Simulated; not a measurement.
**TePtSe monolayer, Janus: phonon inputs changed**

Aim: a phonon run on TePtSe monolayer, Janus at the usual settings, then tests of other inputs against it.

Calculated with an electronic-structure code; DFT PBEsol, scalar-relativistic, plane waves, PAW.

**1. Starting point**

The cell holds 3 atoms: 1 Pt, 1 Se and 1 Te. Cell: a = 3.841 Å, b = 3.841 Å, c = 30.000 Å, α = 90.0°, β = 90.0°, γ = 120.0°. Vacuum lies along c.

**2. Modes at Γ**

The cell comes from relaxations at this level that are not shown. The zone centre comes first: it holds the modes that light can see, as far as symmetry allows. The response to a homogeneous field gives the Born charges and the dielectric tensor, and its change with displacement the Raman tensors.

input.yaml reads:

```yaml
crystal:
  lattice:
    - [3.8405922581, 0.0, 0.0]
    - [-1.9202961291, 3.3260504611, 0.0]
    - [0.0, 0.0, 30.0]
  atoms:
    - { symbol: Pt, position: [0.0, 0.0, 0.3336110262] }
    - { symbol: Se, position: [0.3333333333, 0.6666666667, 0.3760500327] }
    - { symbol: Te, position: [0.6666666667, 0.3333333333, 0.2870056078] }
  periodic: [true, true, false]
kpoints:
  mp_grid: { grid: [9, 9, 1] }
hamiltonian:
  xc: pbesol
scf:
  occupations: { method: fixed }
output:
  eigenvalues: true
phonons:
  method: dfpt
  dielectric: true
  raman: true
```

Started as:

```bash
> dft run input.yaml --threads 8 --pin off --max-ram 14336MiB --backend cpu --events-out ev --progress --plain --runs-dir out
```

Numbers of over 12 decimals in the logs are rounded to 6 here.

Output:

```text
Warning: phonons.dielectric: true without phonons.rigid_motions: the static dielectric tensor ε⁰ will be withheld (ε∞, Z* and the rows of modes are given); for a crystal or a slab, whose only rigid motions are the translations, set phonons.rigid_motions: translations
Engine: dft, aarch64-unknown-linux-gnu
Pseudopotentials: kind: paw
Pseudopotential: Pt, paw, valence charge 18, recommended cutoff 420 eV (normal), Pt.paw
Pseudopotential: Se, paw, valence charge 16, recommended cutoff 420 eV (normal), Se.paw
Pseudopotential: Te, paw, valence charge 16, recommended cutoff 420 eV (normal), Te.paw
Functional definition: PBEsol
  exchange = pbesol_x
  correlation = pbesol_c
Crystal: 3 atoms, lattice volume = 383.220 Å³
Basis set: ecut = 420 eV, 7493 PW (Γ), exchange–correlation on 54×54×432 points (8 copies of the dense FFT grid, shifted against one another)
Bands: 30, of which v1, the nominal top of the filled ones, is band 25 counted from 1 (24 counted from 0)
Symmetry: 6 space group operations
k-points: 25 of 81 (irreducible under 2 space group operations, time reversal used)
Non-local potential: Pt, projectors of the file, l = 0: 3, l = 1: 2, l = 2: 2, l = 3: 1
Non-local potential: Se, projectors of the file, l = 0: 2, l = 1: 2, l = 2: 3, l = 3: 1
Non-local potential: Te, projectors of the file, l = 0: 2, l = 1: 2, l = 2: 2, l = 3: 2
PAW form: soft (Blöchl's): semilocal exchange-correlation on the pseudo side does not see the compensation charge
PAW frozen core: Pt, regenerated for the run's functional, and the local potential with it (the file was generated under x = pbe(κ = 0.804, μ = 0.219515), c = pbe(β = 0.066725))
PAW frozen core: Se, regenerated for the run's functional, and the local potential with it (the file was generated under x = pbe(κ = 0.804, μ = 0.219515), c = pbe(β = 0.066725))
PAW frozen core: Te, regenerated for the run's functional, and the local potential with it (the file was generated under x = pbe(κ = 0.804, μ = 0.219515), c = pbe(β = 0.066725))
PAW one-centre angular grid: Pt, 590 points (default); XC on 64 Gauss nodes
PAW one-centre angular grid: Se, 590 points (default); XC on 64 Gauss nodes
PAW one-centre angular grid: Te, 590 points (default); XC on 64 Gauss nodes
Initial density: superposition of atomic densities (neutral atoms: chi_scale 0, normalization atom), corrected by the library's trained network
Initial wavefunctions: pseudopotential atomic-orbital guess
Functional: x = pbesol(κ = 0.804, μ = 0.123457), c = pbesol(β = 0.046)
SCF iter   1: F=—  HF=-24710.487771 eV  |F-HF|=—  |Δ(HF+E_count)|=         —  Δρ=1.98e-3  dr2=2.45e-2  ethr=1.77e-3  ⟨swp⟩=7.6  Hψ=3667  notcnv=0  defer=75
preconditioner: auto → Resta (q_TF=auto, 1.943 Å⁻¹)  ε∞=2.0  [insulator: Δε(μ)=1.040 eV  Ē_g=8.951 eV  n_scr=48 (ndim 8)  ℏωp=8.9 eV  f_vac=0.783  ε∞_Penn≈2.0  vacuum switching on, ρ_ref=5.8e-3 e/Å³]
SCF iter   2: F=—  HF=-24710.486094 eV  |F-HF|=—  |Δ(HF+E_count)|=   1.68e-3  Δρ=1.36e-3  dr2=6.77e-2  ethr=4.91e-5  ⟨swp⟩=4.9  Hψ=2036  notcnv=0  defer=75
SCF iter   3: F=—  HF=-24710.481836 eV  |F-HF|=—  |Δ(HF+E_count)|=   4.26e-3  Δρ=7.57e-4  dr2=1.73e-2  ethr=4.91e-5  ⟨swp⟩=4.0  Hψ=1115  notcnv=0  defer=75
SCF iter   4: F=—  HF=-24710.480776 eV  |F-HF|=—  |Δ(HF+E_count)|=   1.06e-3  Δρ=4.00e-4  dr2=9.30e-4  ethr=3.47e-5  ⟨swp⟩=2.6  Hψ=951  notcnv=0  defer=75
SCF iter   5: F=—  HF=-24710.480698 eV  |F-HF|=—  |Δ(HF+E_count)|=   7.80e-5  Δρ=1.44e-4  dr2=5.36e-5  ethr=1.86e-6  ⟨swp⟩=3.0  Hψ=1159  notcnv=0  defer=75
SCF iter   6: F=—  HF=-24710.480757 eV  |F-HF|=—  |Δ(HF+E_count)|=   5.86e-5  Δρ=3.02e-5  dr2=2.20e-6  ethr=1.07e-7  ⟨swp⟩=3.2  Hψ=1334  notcnv=0  defer=75
SCF iter   7: F=—  HF=-24710.480870 eV  |F-HF|=—  |Δ(HF+E_count)|=   1.13e-4  Δρ=8.50e-6  dr2=2.33e-7  ethr=4.39e-9  ⟨swp⟩=2.9  Hψ=1574  notcnv=0  defer=75
SCF iter   8: F=—  HF=-24710.480870 eV  |F-HF|=—  |Δ(HF+E_count)|=   6.29e-7  Δρ=1.61e-6  dr2=1.36e-8  ethr=4.66e-10  ⟨swp⟩=4.0  Hψ=1716  notcnv=0  defer=75
SCF iter   9: F=—  HF=-24710.480870 eV  |F-HF|=—  |Δ(HF+E_count)|=   4.06e-8  Δρ=6.17e-7  dr2=1.20e-9  ethr=2.72e-11  ⟨swp⟩=2.6  Hψ=1361  notcnv=0  defer=75
SCF iter  10: F=—  HF=-24710.480870 eV  |F-HF|=—  |Δ(HF+E_count)|=   9.27e-9  Δρ=1.75e-7  dr2=1.75e-10  ethr=2.39e-12  ⟨swp⟩=3.1  Hψ=1539  notcnv=0  defer=75
SCF iter  11: F=-24710.480870 eV  HF=-24710.480870 eV  |F-HF|=8.00e-11  |Δ(HF+E_count)|=  8.29e-10  Δρ=5.88e-8  dr2=3.83e-11  ethr=1.00e-12  ⟨swp⟩=29.9  Hψ=7636  notcnv=0
SCF 1 converged in 11 iterations: F = -24710.480870 eV  dr2 = 3.83e-11
  greatest PAW one-centre occupation: 1.000 electrons in one spin orbital (limit 2), on the Pt atom at site 0 (counted from 0), in its partial waves of l = 0
NSCF: frozen V_eff on 2 k-points
DFPT response loops at Γ: preconditioner auto → none (the input reference at scf.mixing.eps_inf says where Resta's filter doesn't serve); β = 0.50; Broyden in place of MSR1
── the response to a field inside a basis, on 16×16×2 k-points: an SCF that follows is theirs, and a resumed run solves both again ──
Bands: 26, of which v1, the nominal top of the filled ones, is band 25 counted from 1 (24 counted from 0)
k-points: 136
Initial density: handed on by an earlier stage of this run
Initial wavefunctions: pseudopotential atomic-orbital guess (no wavefunctions were taken with the density)
Eigensolver: Dense (136 Hₖ)
SCF iter   1: F=—  HF=-24710.465834 eV  |F-HF|=—  |Δ(HF+E_count)|=         —  Δρ=9.83e-5  dr2=1.10e-5  ethr=1.00e-1
preconditioner: auto → Resta (q_TF=auto, 1.943 Å⁻¹)  ε∞=3.0  [insulator: Δε(μ)=1.024 eV  Ē_g=6.257 eV  n_scr=48 (ndim 8)  ℏωp=8.9 eV  f_vac=0.783  ε∞_Penn≈3.0  vacuum switching on, ρ_ref=2.8e-3 e/Å³]
SCF iter   2: F=—  HF=-24710.465836 eV  |F-HF|=—  |Δ(HF+E_count)|=   1.87e-6  Δρ=4.95e-5  dr2=4.96e-6  ethr=2.19e-8
SCF iter   3: F=—  HF=-24710.465838 eV  |F-HF|=—  |Δ(HF+E_count)|=   1.59e-6  Δρ=2.43e-5  dr2=1.17e-5  ethr=9.93e-9
SCF iter   4: F=—  HF=-24710.465837 eV  |F-HF|=—  |Δ(HF+E_count)|=   6.73e-7  Δρ=5.22e-6  dr2=1.72e-7  ethr=9.93e-9
SCF iter   5: F=—  HF=-24710.465837 eV  |F-HF|=—  |Δ(HF+E_count)|=   5.87e-8  Δρ=2.63e-6  dr2=5.97e-8  ethr=3.43e-10
SCF iter   6: F=—  HF=-24710.465837 eV  |F-HF|=—  |Δ(HF+E_count)|=   2.11e-8  Δρ=1.04e-6  dr2=5.51e-9  ethr=1.19e-10
SCF iter   7: F=—  HF=-24710.465837 eV  |F-HF|=—  |Δ(HF+E_count)|=   3.35e-8  Δρ=2.35e-7  dr2=4.94e-10  ethr=1.10e-11
SCF iter   8: F=-24710.465837 eV  HF=-24710.465837 eV  |F-HF|=1.89e-10  |Δ(HF+E_count)|=   3.17e-9  Δρ=7.90e-8  dr2=3.67e-11  ethr=1.00e-12
SCF 1 converged in 8 iterations: F = -24710.465837 eV  dr2 = 3.67e-11
DFPT response loops at Γ: mixed as the last ones told, above
DFPT response loops at Γ: mixed as the last ones told, above
SCF converged after 11 iterations
Free energy (F): -24710.480870 eV
Harris-Foulkes:  -24710.480870 eV  (|F-HF|=8.00e-11)
Internal energy: -24710.480870 eV  (E = F + TS)
E sigma→0 (E₀):  -24710.480870 eV
Fermi energy:    -5.243148 eV
--- Per-component energies (eV) ---
  E_band       = -1725.097526
  E_kinetic    = 937.868015
  E_local      = -114455.844898  (includes V_loc(G=0)·N_el)
  E_nonlocal   = -697.419090
  E_hartree    = 56725.332642
  E_xc         = -487.080049
  E_vxc        = -504.691447  (∫ρ·V_xc dr)
  E_paw        = -15769.993097  (= ΣΔE_a)
  E_vpaw       = -455.674811  (= ΣTr[D̂ρ^β])
  E_aug_tail   = -0.000606  (compensation charges beyond the density's cutoff)
  E_ewald      = 49034.985967
  E_core_change = 1.670247  (= ΣΔE_core)
  E_smearing   = -0.000000  (= −TS)
  E_closure    = -0.000000  (closes the sum)
  Σ components = -24710.480870   (vs F -24710.480870, Δ=0.00e0)
--- Band table (eV; the first three rows and the last of 25) ---
  k-point 0: bands = [... 21 lower, -6.9556, -5.8394, -5.2431, -5.2431, -2.4358, -2.4358, -1.3501 (-1.3503°), -0.3730, ... 1 higher]
  k-point 1: bands = [... 21 lower, -7.2187, -5.7507, -5.4359, -5.3097, -3.3214, -2.6473, -0.9471 (-0.9477°), -0.0472, ... 1 higher]
  k-point 2: bands = [... 21 lower, -7.7125, -6.0685, -5.6657, -5.4486, -4.2164, -2.8795, -0.3552 (-0.3555°), -0.2657, ... 1 higher]
  k-point 24: bands = [... 21 lower, -7.9001, -7.1169, -6.8999, -5.7461, -4.1666, -3.3176, -0.0258 (-0.0258°), 0.7489, ... 1 higher]
  ° read free of the cell's end (the report's vacuum.weakly_bound_levels)
--- Phonons (Γ-DFPT): 6 representative perturbations + reference, on 25 of 81 k-points (Σ response iterations 26) ---
  k mesh reduced under 2 symmetry operations, with k and −k counted as one. Each operation leaves every solved perturbation unchanged. A smaller set is not considered because the run solves the response to a homogeneous field
  ASR residual: 7.911e-5 → 0.000e0 eV/Å²; symmetrization residual: 4.415e-5 eV/Å²
  ASR residual per site (eV/Å²): 7.91e-5 7.51e-5 5.91e-5
  Γ frequencies (cm⁻¹): 0.00 0.00 0.00 151.62 151.62 173.51 198.57 198.57 209.46
  ε∞ (high-frequency dielectric tensor):
        5.106674    -0.000000     0.000000
        0.000000     5.106674    -0.000000
        0.000000    -0.000000     1.172671
  α∞ (the layer's polarisability for a field applied outside it; Å, Gaussian; ε∞ is over the cell's 30.000 Å):
        9.803961    -0.000000     0.000000
        0.000000     9.803961    -0.000000
        0.000000    -0.000000     0.412222
  ε⁰ (static dielectric tensor): not given — the deck does not say what the cell's rigid motions are, and on a molecule in a box or a wire the rigid rotations would enter the sum over the modes at Γ. For a crystal or a slab, whose only rigid motions are the translations, set phonons.rigid_motions: translations.
  Born effective charges Z* (e; rows j = field, columns β = displacement):
    site 0:
         1.80161    0.00000    0.00000
         0.00000    1.80161   -0.00000
         0.00000   -0.00000   -0.04405
    site 1:
        -1.69510   -0.00000   -0.00000
        -0.00000   -1.69510    0.00000
        -0.00000    0.00000    0.01152
    site 2:
        -0.10650   -0.00000   -0.00000
        -0.00000   -0.10650    0.00000
        -0.00000    0.00000    0.03254
  Z* charge neutrality: 1.578e-3 e pre-enforcement
  solved inside a basis spanned on kpoints, on 16×16×2 k-points transformed towards the longest dipole: ε∞ is read to err by 2.0e-2, Z* by 2.0e-2 e (field_mesh: kpoints solves on kpoints); Z* is corrected for what the basis lacks
  Raman tensors (in the event stream and the table raman_tensors.tsv): an entry may err by 2.0e1 Å², one of the second-order susceptibility by 1.0e1 pm/V (basis, points and sum rule); their sum over the sites missed zero by 1.153e-3 Å² ahead of its enforcement
  optical modes at Γ without the LO–TO term, one row a degenerate level:
      ω (cm⁻¹)  modes    IR ((D/Å)²/amu)  static Raman (Å⁴/amu)  depolarisation
        151.62      2             0.5209              2697.2621           0.750
        173.51      1             0.0002                96.8751           0.104
        198.57      2             1.9298                 3.0128           0.750
        209.46      1             0.0003              2992.2399           0.127
```

It took 12 min on 8 threads of Arm Neoverse V2, shared host; peak memory 4.1 GiB.

Reading the cycles: dr2 is the Hartree energy of the density residual (eV), the measure of convergence; HF is the Harris–Foulkes estimate of the energy, which meets the free energy F at convergence.

This step gave:

| Property | Result |
| --- | --- |
| gap on the k-mesh | 1.024 eV |
| sum-rule residual before enforcement | 7.91e-5 eV/Å² |
| miss of the charge sum rule | 0.001578 e |
| estimated error of the dielectric tensor | 0.01964 |
| estimated error of the Born charges | 0.02012 e |
| point group | 3m |
| area per atom | 4.258 Å² |
| highest optical mode at the zone centre (no LO-TO term) | 209.5 cm⁻¹ |
| lowest optical zone-centre mode | 151.6 cm⁻¹ |
| largest Born charge (third of the trace) | 1.186 e |

Without the LO-TO term. Patterns of degenerate modes are one choice out of their space. Modes at Γ, with each element's share of the kinetic energy:

```tsv
mode	frequency (cm⁻¹)	symmetry	Pt %	Se %	Te %
1	0.0	acoustic	49	20	32
2	0.0	acoustic	49	20	32
3	0.0	acoustic	49	20	32
4	151.6	E	2	47	51
5	151.6	E	2	47	51
6	173.5	A1	10	26	63
7	198.6	E	49	33	17
8	198.6	E	49	33	17
9	209.5	A1	41	54	5
```

Displacements in mode 5 (151.6 cm⁻¹), the largest set to 1:
```
Pt1 -0.13 -0.02  0.00
Se2 -1.00 -0.16  0.00
Te3  0.82  0.13  0.00
```

Displacements in mode 9 (209.5 cm⁻¹), the largest set to 1:
```
Pt1  0.00  0.00 -0.56
Se2  0.00  0.00  1.00
Te3  0.00  0.00  0.23
```

Before it was imposed, the acoustic sum rule was missed by 7.9e-5 eV/Å² and the charge sum rule by 0.0016 e. Small misses are needed for a sound result but don't prove that mesh and cutoff are converged. The lowest optical mode is real, 152 cm⁻¹.

**3. Response at finite wavevector**

Stability and thermal properties need the whole zone. Linear response on a 3×3×1 q mesh gives force constants as far as a supercell of that size would, and the tensors from the zone-centre run are typed in so that the long-range dipole term is interpolated apart.

input.yaml, the sections that differ from step 2:

```yaml
phonons:
  method: dfpt
  qmesh: [3, 3, 1]
  temperatures: { t_max: 1000, t_step: 50 }
  qpath:
    path:
      - [0.0, 0.0, 0.0]
      - [0.5, 0.0, 0.0]
      - [0.33333333, 0.33333333, 0.0]
      - [0.0, 0.0, 0.0]
    npoints: 10
  isolated: true
  non_analytic_term:
    high_frequency_dielectric_tensor: [[5.1067, 0.0, 0.0], [0.0, 5.1067, 0.0], [0.0, 0.0, 1.1727]]
    born_effective_charges:
      - { species: Pt, tensor: [[1.8016, 0.0, 0.0], [0.0, 1.8016, 0.0], [0.0, 0.0, -0.0441]] }
      - { species: Se, tensor: [[-1.6951, 0.0, 0.0], [0.0, -1.6951, 0.0], [0.0, 0.0, 0.0115]] }
      - { species: Te, tensor: [[-0.1065, 0.0, 0.0], [0.0, -0.1065, 0.0], [0.0, 0.0, 0.0325]] }
    source: "zone-centre run at this cell"
# crystal, kpoints, hamiltonian, scf, output: as in step 2
```

Output:

```text
Warning: phonons: the dynamical matrix that this run interpolates holds no multipole term above the dipole-dipole one, and a site of this crystal is no centre of inversion, so its interpolated transverse optical and acoustic branches and sound speeds can stay off near Gamma, and the density of states and the thermodynamics with them. What a run solves at a wave vector of phonons.qpoints, Gamma apart, where the deck admits one, is free of this, and under fd what a larger phonons.supercell samples
[...]
Crystal: 3 atoms, lattice volume = 383.220 Å³
Basis set: ecut = 420 eV, 7493 PW (Γ), exchange–correlation on 54×54×432 points (8 copies of the dense FFT grid, shifted against one another)
Bands: 30, of which v1, the nominal top of the filled ones, is band 25 counted from 1 (24 counted from 0)
Symmetry: 6 space group operations
k-points: 12 of 81 (time reversal used)
[...]
SCF iter   1: F=—  HF=-24710.489617 eV  |F-HF|=—  |Δ(HF+E_count)|=         —  Δρ=1.98e-3  dr2=2.44e-2  ethr=1.77e-3  ⟨swp⟩=7.4  Hψ=1729  notcnv=0  defer=36
[...]
SCF iter  13: F=-24710.480870 eV  HF=-24710.480870 eV  |F-HF|=7.28e-12  |Δ(HF+E_count)|=  7.28e-12  Δρ=1.65e-8  dr2=3.88e-12  ethr=1.00e-12  ⟨swp⟩=7.2  Hψ=1795  notcnv=0
SCF 1 converged in 13 iterations: F = -24710.480870 eV  dr2 = 3.88e-12
[...]
NSCF: frozen V_eff on 12 k-points
[...]
DFPT response loops at q = (0, 0, 0) (fractional): preconditioner auto → none (the input reference at scf.mixing.eps_inf says where Resta's filter doesn't serve); β = 0.50; Broyden in place of MSR1
[...]
SCF converged after 13 iterations
Free energy (F): -24710.480870 eV
[...]
Internal energy: -24710.480870 eV  (E = F + TS)
E sigma→0 (E₀):  -24710.480870 eV
Fermi energy:    -5.243146 eV
[...]
--- Band table (eV; the first three rows and the last of 12) ---
  k-point 0: bands = [... 21 lower, -6.9556, -5.8394, -5.2431, -5.2431, -2.4358, -2.4358, -1.3501 (-1.3503°), -0.3730, ... 1 higher]
  k-point 1: bands = [... 21 lower, -7.2187, -5.7507, -5.4359, -5.3097, -3.3214, -2.6473, -0.9471 (-0.9477°), -0.0472, ... 1 higher]
  k-point 2: bands = [... 21 lower, -7.7125, -6.0685, -5.6657, -5.4486, -4.2164, -2.8795, -0.3552 (-0.3555°), -0.2657, ... 1 higher]
  k-point 11: bands = [... 21 lower, -8.2714, -7.5976, -6.7081, -6.5284, -4.2191, -3.4367, -0.1428, 1.6209, ... 1 higher]
  ° read free of the cell's end (the report's vacuum.weakly_bound_levels)
--- Phonons (Γ-DFPT): 6 representative perturbations + reference (Σ response iterations 27) ---
  ASR residual: 5.293e-5 → 0.000e0 eV/Å²; symmetrization residual: 4.545e-5 eV/Å²
  ASR residual per site (eV/Å²): 5.29e-5 1.44e-5 4.56e-5
  Γ frequencies (cm⁻¹): 0.00 0.00 0.00 151.62 151.62 173.51 198.57 198.57 209.46
--- Phonons (arbitrary-q DFPT): 3 irreducible q on the 3×3×1 mesh ---
  q = [0.0000, 0.0000, 0.0000] (star 1, of the zone-centre solve; hermiticity 5.98e-6, symmetrization 1.47e-10): -0.00 0.00 0.00 151.62 151.62 173.51 198.57 198.57 209.46
  q = [0.0000, 0.3333, 0.0000] (star 6, 9 solved perturbations on 45 of 81 k-point pairs; hermiticity 2.12e-6, symmetrization 5.05e-10): 47.03 67.01 103.45 151.58 164.81 179.88 190.34 192.65 201.17
  q = [0.3333, 0.3333, 0.0000] (star 2, 6 solved perturbations in 192 linear systems a pass and spin channel, the states on 45 of 81 k-point pairs; hermiticity 2.02e-6, symmetrization 9.15e-7): 64.68 111.38 117.87 157.17 157.53 179.12 181.26 189.72 194.33
  sum rule: each row above includes the acoustic sum rule's correction from the zone centre's row sums; it moved no ω² by more than (0.31 cm⁻¹)²
  mesh force constants: q→R imaginary residual 0.00e0; ASR residual 5.293e-5 → 0.000e0 eV/Å²; symmetrization residual 1.776e-14 eV/Å²
  interpolated dispersion: 31 rows × 9 modes
  density of states and harmonic sums: on the 21×21×1 q-mesh, interpolated from the force constants of a 3×3×1 supercell (with the dipole–dipole term of supplied tensors)
  largest difference from the sums on the solved wave vectors: F 7.00e-2 eV, S 8.76e-5 and C_V 1.76e-5 eV/K
  zero-point energy: 0.079909 eV/cell   skipped modes (ω ≤ 0): 10, of them read as no rigid motion or as one in doubt: 7 (1.224e-1 modes/cell left out, lowest -10.59 cm⁻¹)   left out of the sums: 1.44e-2 of the cell's modes: C_V's classical limit lies that fraction below 3 k_B per atom; for a crystal, a wire or a layer, F and S can be off by more, and a phonons.interpolated_qmesh denser along its periods is the remedy for the sampling
```

The job ended after 2.4 min (8 threads; peak memory 2.2 GiB; 18 min of CPU time).

Numbers from this step:

```yaml
sum_rule_residual_before_enforcement: 5.29e-5 eV/Å²
lowest_frequency_on_the_path: -10.66 cm⁻¹
highest_frequency_on_the_path_or_at_a_solved_wavevector: 209.5 cm⁻¹
lowest_mode_on_the_q_mesh_acoustic_modes_at_gamma_apart: 47.03 cm⁻¹
```

Frequencies (cm⁻¹) solved at each irreducible wavevector; negative means imaginary. Frequencies by wavevector, by row:

```tsv
q in reciprocal lattice units	star	mode 1	mode 2	mode 3	mode 4	mode 5	mode 6	mode 7	mode 8	mode 9
0 0 0	1	0	0	0	151.6	151.6	173.5	198.6	198.6	209.5
0 0.3333 0	6	47	67	103.5	151.6	164.8	179.9	190.3	192.7	201.2
0.3333 0.3333 0	2	64.7	111.4	117.9	157.2	157.5	179.1	181.3	189.7	194.3
```

Symmetry leaves 3 wavevectors to solve. The lowest mode among them, the acoustic zeros apart, lies at q = (0, 0.333, 0) and is real, 47.0 cm⁻¹. Between them the interpolated path dips to 11i cm⁻¹.

(Part 1 of 2 ends here.)

[Logs are printed without paths, hosts, clocks, repeated set-up lines and the standing remarks that a program may print on its own settings, such as how far it seeks lower states.]

[Hosts, paths, dates, database ids (printed as entryN), source tags and the programs' standing remarks are cut or masked in the printed files.]
